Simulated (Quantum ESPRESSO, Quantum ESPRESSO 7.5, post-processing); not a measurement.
**1T-NiCl2, 1 layer: parallel layout and speed**

Aim: which layout of ranks, pools and threads brings 1T-NiCl2, 1 layer to self-consistency fastest, and whether the result stays the same.

Calculated with Quantum ESPRESSO 7.5; plane-wave DFT, PBE, GBRV ultrasoft pseudopotentials.

This is a report of a sequence of runs, with most program output left out.

### Step 1. The starting structure

The cell holds 3 atoms: 2 Cl and 1 Ni. Cell: a = 3.500 Å, b = 3.500 Å, c = 18.829 Å, α = 90.0°, β = 90.0°, γ = 120.0°. It derives from NiCl2. Vacuum lies along c.

### Step 2. SCF with pw.x: 4 ranks, 4 pools, 1 thread a rank

The first run is the reference of the series.

c0.in

```
&control
  prefix = 'c0'
  outdir = './out'
  pseudo_dir = './pseudo'
  calculation = 'scf'
  tprnfor = .true.
/
&system
  ibrav = 0
  nat = 3
  ntyp = 2
  ecutwfc = 40
  ecutrho = 200
  occupations = 'smearing'
  smearing = 'fd'
  degauss = 0.004
  assume_isolated = 'esm'
  esm_bc = 'bc1'
  nspin = 2
  starting_magnetization(2) = 0.33
/
&electrons
  conv_thr = 1e-07
  mixing_beta = 0.4
  electron_maxstep = 120
  mixing_mode = 'local-TF'
/
ATOMIC_SPECIES
  Cl  35.4500  cl_pbe_v1.4.uspp.F.UPF
  Ni  58.6934  ni_pbe_v1.4.uspp.F.UPF
CELL_PARAMETERS angstrom
  3.50000000000000 0.00000000000000 0.00000000000000
  -1.75000000000000 3.03108891324554 0.00000000000000
  0.00000000000000 0.00000000000000 18.82886923170211
ATOMIC_POSITIONS crystal
  Cl  0.666666666667 0.333333333333 -0.048565561989
  Ni  0.000000000000 0.000000000000 0.000000000000
  Cl  0.333333333333 0.666666666667 0.048565561989
K_POINTS automatic
  12 12 1 0 0 0
```

The run is started by

```
OMP_NUM_THREADS=1 mpirun -n 4 pw.x -nk 4 -in c0.in > c0.out
```

Run time: 77 s. Hardware: 4 MPI ranks of Arm Neoverse V1, shared host; peak memory 0.64 GiB.

Read from the output:

* free energy: -5576.7206 eV
* energy at zero smearing: -5576.7203 eV
* Fermi energy: -5.362 eV
* magnetization: 2 μB
* absolute magnetization: 2.06 μB
* site moments: 0.2481, 1.350, 0.2481 μB
* vacuum line at the lower end of the cell, over the Fermi level: 5.362 eV
* vacuum line at the upper end of the cell, over the Fermi level: 5.362 eV

Electrostatic potential energy of an electron; zero at the Fermi level. Table of potential energy, planar mean by z:

| z (Å) | potential energy, planar mean (eV) |
| --- | --- |
| -9.0 | 5.36 |
| -8.5 | 5.36 |
| -8.0 | 5.36 |
| -7.5 | 5.36 |
| -7.0 | 5.36 |
| -6.5 | 5.36 |
| -6.0 | 5.36 |
| -5.5 | 5.36 |
| -5.0 | 5.36 |
| -4.5 | 5.36 |
| -4.0 | 5.36 |
| -3.5 | 5.35 |
| -3.0 | 5.32 |
| -2.5 | 5.13 |
| -2.0 | 4.14 |
| -1.5 | -0.925 |
| -1.0 | -13.3 |
| -0.5 | -12.5 |
| 0.0 | -14.5 |
| 0.5 | -12.5 |
| 1.0 | -13.3 |
| 1.5 | -0.925 |
| 2.0 | 4.14 |
| 2.5 | 5.13 |
| 3.0 | 5.32 |
| 3.5 | 5.35 |
| 4.0 | 5.36 |
| 4.5 | 5.36 |
| 5.0 | 5.36 |
| 5.5 | 5.36 |
| 6.0 | 5.36 |
| 6.5 | 5.36 |
| 7.0 | 5.36 |
| 7.5 | 5.36 |
| 8.0 | 5.36 |
| 8.5 | 5.36 |
| 9.0 | 5.36 |

The program's own clock; routines nest. Time by routine:

| routine | wall time (s) | calls |
| --- | --- | --- |
| PWSCF | 76.58 | 1 |
| electrons | 74.64 | 1 |
| c_bands | 55.45 | 19 |
| cegterg | 49.32 | 190 |
| h_psi | 37.8 | 2298 |
| fftw | 34.17 | 34436 |
| vloc_psi | 32.69 | 2298 |
| sum_band | 8.79 | 19 |
| mix_rho | 5.67 | 19 |
| ffts | 3.51 | 2292 |
| calbec | 3.01 | 2528 |
| newd | 2.64 | 20 |
| add_vuspsi | 2.57 | 2298 |
| s_psi | 2.45 | 2298 |

The vacuum levels are read from the outermost 0.7 Å of the cell on either side.

The run needed 19 iterations to bring the estimated error under 1e-07 Ry; the largest force on any atom, held or free, is 4.40 eV/Å, so this geometry is far from relaxed and its levels are not those of the real material. The cell keeps a moment of 2.0 μB.

Inside the slab this potential holds the local part of the pseudopotentials, which can be repulsive at the nuclei; only its value in the vacuum has a meaning of its own.

### Step 3. Self-consistent run: 4 ranks, 2 pools, 1 thread a rank

c1.in is the input of step 2 with these lines changed:

```diff
@@ -1,3 +1,3 @@
 &control
-  prefix = 'c0'
+  prefix = 'c1'
   outdir = './out'
```

The run is started by

```
OMP_NUM_THREADS=1 mpirun -n 4 pw.x -nk 2 -in c1.in > c1.out
```

The job ended after 75 s (4 MPI ranks; peak memory 0.41 GiB; 5 min of CPU time).

Read from the output:

| Item | Value |
| --- | --- |
| Fermi energy | -5.363 eV |
| vacuum line at the lower end of the cell, over the Fermi level | 5.363 eV |
| vacuum line at the upper end of the cell, over the Fermi level | 5.363 eV |

The program's own clock; routines nest. Time by routine:

```
     routine  wall time (s)  calls
       PWSCF          74.11      1
   electrons          72.48      1
     c_bands          57.38     19
     cegterg          51.77    361
       h_psi          39.96   4445
        fftw          36.87  64366
    vloc_psi          35.11   4445
    sum_band            8.9     19
      calbec           2.93   4882
     mix_rho           2.81     19
        newd           2.48     20
h_psi:calbec           2.37   4445
  add_vuspsi           2.34   4445
       s_psi           2.21   4445
```

Counted from each run's own zero (the Fermi level), the vacuum level differs from the first run's by +0 meV.

### Step 4. SCF with pw.x: 4 ranks, 1 pool, 1 thread a rank

c2.in is the input of step 3 with these lines changed:

```diff
@@ -1,3 +1,3 @@
 &control
-  prefix = 'c1'
+  prefix = 'c2'
   outdir = './out'
```

The run is started by

```
OMP_NUM_THREADS=1 mpirun -n 4 pw.x -nk 1 -in c2.in > c2.out
```

Elapsed: 74 s, on 4 MPI ranks; peak memory 0.5 GiB.

This step gave:

- Fermi energy: -5.361 eV
- vacuum line at the lower end of the cell, over the Fermi level: 5.361 eV
- vacuum line at the upper end of the cell, over the Fermi level: 5.361 eV

The program's own clock; routines nest. Time by routine:

```
     routine  wall time (s)   calls
       PWSCF          73.87       1
   electrons          72.24       1
     c_bands          58.26      20
     cegterg          56.93     760
       h_psi          42.97    9013
        fftw          39.79  133210
    vloc_psi          37.86    9013
    sum_band           9.47      20
     cdiaghg           3.62    8975
      calbec           3.15    9925
h_psi:calbec           2.55    9013
        newd           2.41      21
  add_vuspsi           2.36    9013
       s_psi           2.24    9013
```

Counted from each run's own zero (the Fermi level), the vacuum level differs from the first run's by -1 meV.

### Step 5. Ground state: 2 ranks, 2 pools, 2 threads a rank

c3.in is the input of step 4 with these lines changed:

```diff
@@ -1,3 +1,3 @@
 &control
-  prefix = 'c2'
+  prefix = 'c3'
   outdir = './out'
```

The run is started by

```
OMP_NUM_THREADS=2 mpirun -n 2 pw.x -nk 2 -in c3.in > c3.out
```

Run time: 3.6 min. Hardware: 2 MPI ranks; peak memory 0.46 GiB.

This step gave:

| Property | Result |
| --- | --- |
| Fermi energy | -5.365 eV |
| vacuum line at the lower end of the cell, over the Fermi level | 5.365 eV |
| vacuum line at the upper end of the cell, over the Fermi level | 5.365 eV |

The program's own clock; routines nest. Time by routine:

| routine | wall time (s) | calls |
| --- | --- | --- |
| PWSCF | 213.9 | 1 |
| electrons | 209.9 | 1 |
| c_bands | 171.6 | 17 |
| fftw | 161 | 58708 |
| cegterg | 158.6 | 323 |
| h_psi | 148.2 | 4205 |
| vloc_psi | 143 | 4205 |
| sum_band | 30.3 | 17 |
| newd | 4.08 | 18 |
| init_run | 3.14 | 1 |
| calbec | 3.06 | 4604 |
| mix_rho | 2.95 | 17 |
| h_psi:calbec | 2.49 | 4205 |
| add_vuspsi | 2.49 | 4205 |

Counted from each run's own zero (the Fermi level), the vacuum level differs from the first run's by +3 meV.

### Step 6. Ground state: 2 ranks, 1 pool, 2 threads a rank

c4.in is the input of step 5 with these lines changed:

```diff
@@ -1,3 +1,3 @@
 &control
-  prefix = 'c3'
+  prefix = 'c4'
   outdir = './out'
```

The run is started by

```
OMP_NUM_THREADS=2 mpirun -n 2 pw.x -nk 1 -in c4.in > c4.out
```

The job ended after 90 s (2 MPI ranks; peak memory 0.41 GiB; 4.7 min of CPU time).

Numbers from this step:

- Fermi energy: -5.359 eV
- vacuum line at the lower end of the cell, over the Fermi level: 5.359 eV
- vacuum line at the upper end of the cell, over the Fermi level: 5.359 eV

The program's own clock; routines nest. Time by routine:

```
     routine  wall time (s)   calls
       PWSCF          89.15       1
   electrons          86.98       1
     c_bands          67.69      18
     cegterg          65.34     684
       h_psi          50.42    8572
    vloc_psi          44.83    8572
        fftw          44.14  123534
    sum_band          12.73      18
        newd           4.18      19
     cdiaghg           3.51    8534
      calbec           3.44    9408
h_psi:calbec           2.82    8572
  add_vuspsi           2.53    8572
       s_psi           2.35    8572
```

Counted from each run's own zero (the Fermi level), the vacuum level differs from the first run's by -3 meV.

### Step 7. Self-consistent run: 1 rank, 1 pool, 4 threads a rank

c5.in is the input of step 6 with these lines changed:

```diff
@@ -1,3 +1,3 @@
 &control
-  prefix = 'c4'
+  prefix = 'c5'
   outdir = './out'
```

The run is started by

```
OMP_NUM_THREADS=4 pw.x -nk 1 -in c5.in > c5.out
```

Wall time 6.6 min (1 MPI rank); peak memory 0.36 GiB.

Read from the output:

- Fermi energy: -5.362 eV
- vacuum line at the lower end of the cell, over the Fermi level: 5.362 eV
- vacuum line at the upper end of the cell, over the Fermi level: 5.362 eV

The program's own clock; routines nest. Time by routine:

| routine | wall time (s) | calls |
| --- | --- | --- |
| PWSCF | 396.2 | 1 |
| electrons | 389.3 | 1 |
| fftw | 332.7 | 119996 |
| c_bands | 318.5 | 17 |
| cegterg | 314.3 | 646 |
| h_psi | 301.9 | 8504 |
| vloc_psi | 295.8 | 8504 |
| sum_band | 60.81 | 17 |
| newd | 7.45 | 18 |
| init_run | 5.93 | 1 |
| wfcinit | 5.03 | 1 |
| calbec | 3.61 | 9302 |
| cdiaghg | 3.4 | 8466 |
| h_psi:calbec | 2.97 | 8504 |

Counted from each run's own zero (the Fermi level), the vacuum level differs from the first run's by +0 meV.

### Step 8. Self-consistent run: 2 ranks, 2 pools, 1 thread a rank

c6.in is the input of step 7 with these lines changed:

```diff
@@ -1,3 +1,3 @@
 &control
-  prefix = 'c5'
+  prefix = 'c6'
   outdir = './out'
```

The run is started by

```
OMP_NUM_THREADS=1 mpirun -n 2 pw.x -nk 2 -in c6.in > c6.out
```

Wall time 2 min (2 MPI ranks); peak memory 0.46 GiB; 4 min of CPU time.

Read from the output:

```
Fermi energy                                                   : -5.363 eV
vacuum line at the lower end of the cell, over the Fermi level : 5.363 eV
vacuum line at the upper end of the cell, over the Fermi level : 5.363 eV
```

The program's own clock; routines nest. Time by routine:

```csv
routine,wall time (s),calls
PWSCF,118.7,1
electrons,115.8,1
c_bands,90.13,17
cegterg,81.69,323
h_psi,62.46,4174
fftw,56.41,58050
vloc_psi,53.85,4174
sum_band,14.82,17
calbec,5.12,4573
mix_rho,4.97,17
add_vuspsi,4.32,4174
newd,4.24,18
s_psi,4.1,4174
h_psi:calbec,4.1,4174
```

Counted from each run's own zero (the Fermi level), the vacuum level differs from the first run's by +1 meV.

### Step 9. Ground state: 1 rank, 1 pool, 1 thread a rank

c7.in is the input of step 8 with these lines changed:

```diff
@@ -1,3 +1,3 @@
 &control
-  prefix = 'c6'
+  prefix = 'c7'
   outdir = './out'
```

The run is started by

```
OMP_NUM_THREADS=1 pw.x -nk 1 -in c7.in > c7.out
```

Run time: 3.7 min. Hardware: 1 MPI rank; peak memory 0.36 GiB.

The program's own clock; routines nest. Time by routine:

```
     routine  wall time (s)   calls
       PWSCF            222       1
   electrons          217.1       1
     c_bands          172.5      17
     cegterg          168.2     646
       h_psi          128.6    8315
        fftw          115.6  116524
    vloc_psi          110.9    8315
    sum_band          29.76      17
      calbec          10.43    9113
  add_vuspsi            8.9    8315
       s_psi           8.44    8315
h_psi:calbec           8.39    8315
        newd           8.27      18
     mix_rho           5.11      17
```

Counted from each run's own zero (the Fermi level), the vacuum level differs from the first run's by +1 meV.

### Step 10. The series side by side

All levels:

```
                             level  vacuum level over the Fermi level (eV)  its change from the first (meV)  energy from the first (meV an atom)  SCF iterations  wall time (s)  peak memory (GiB)  CPU time (s)
 4 ranks, 4 pools, 1 thread a rank                                   5.362                                0                                    0              19          77.14               0.64         308.1
 4 ranks, 2 pools, 1 thread a rank                                   5.363                              0.4                              4.99e-4              19          74.66               0.41         298.2
  4 ranks, 1 pool, 1 thread a rank                                   5.361                             -1.2                              4.54e-5              20          74.42                0.5         297.2
2 ranks, 2 pools, 2 threads a rank                                   5.365                              2.8                              4.54e-5              17          214.4               0.46         551.7
 2 ranks, 1 pool, 2 threads a rank                                   5.359                             -2.8                              1.59e-4              18           89.7               0.41         279.9
  1 rank, 1 pool, 4 threads a rank                                   5.362                              0.2                             -1.13e-4              17          396.7               0.36         871.2
 2 ranks, 2 pools, 1 thread a rank                                   5.363                              0.6                             -9.07e-5              17          119.3               0.46         238.3
   1 rank, 1 pool, 1 thread a rank                                   5.363                              1.2                              2.49e-4              17          222.5               0.36         222.4
```

### Step 11. Worked from the printed numbers

Efficiency = (t₁ n₁)/(t₂ n₂) an iteration = (222.5/17 × 1) / (74.4/20 × 4) = 0.88.

### Step 12. Outcome

```
fastest                            : 4 ranks, 1 pool, 1 thread a rank: 74 s, 20 iterations
slowest that converged             : 1 rank, 1 pool, 4 threads a rank: 6.6 min, 17 iterations
largest change of the vacuum level : 3 meV
```

What this shows: The fastest choice is 4 ranks, 1 pool, 1 thread a rank: 74 s, 20 iterations. From 1 to 4 cores the time an iteration falls from 13 to 3.7 s, a parallel efficiency of 88 % by this measure and of 75 % in wall time; iterations differ in number and cost. On all 4 cores the layouts span 3.7 s (4 ranks, 1 pool, 1 thread a rank) to 23 s an iteration (1 rank, 1 pool, 4 threads a rank), and 0.36 to 0.64 GiB. Some layouts with several threads a rank ran hardly faster than one core, or slower; the cause (binding, or neighbours on the host) was not examined. The vacuum level differs by up to 6 meV between layouts, the slack that the SCF threshold leaves. Iteration counts run from 17 to 20 with the layout alone. The sheet is magnetic and may have a gap, in which case the Fermi level sits where the smearing puts it. The times come from a shared host and are rough. Peak memory is sampled during the run and can miss the peak. The geometry is as built, not relaxed.

[Logs are printed without paths, hosts, clocks, repeated set-up lines and the standing remarks that a program may print on its own settings, such as how far it seeks lower states.]

[Hosts, paths, dates, database ids (printed as entryN), source tags and the programs' standing remarks are cut or masked in the printed files.]

[Maps of the electrostatic potential energy from the unnamed code leave out the sawtooth potential of an applied field or a dipole correction, so their vacuum need not be flat; planar profiles and work functions include it.]
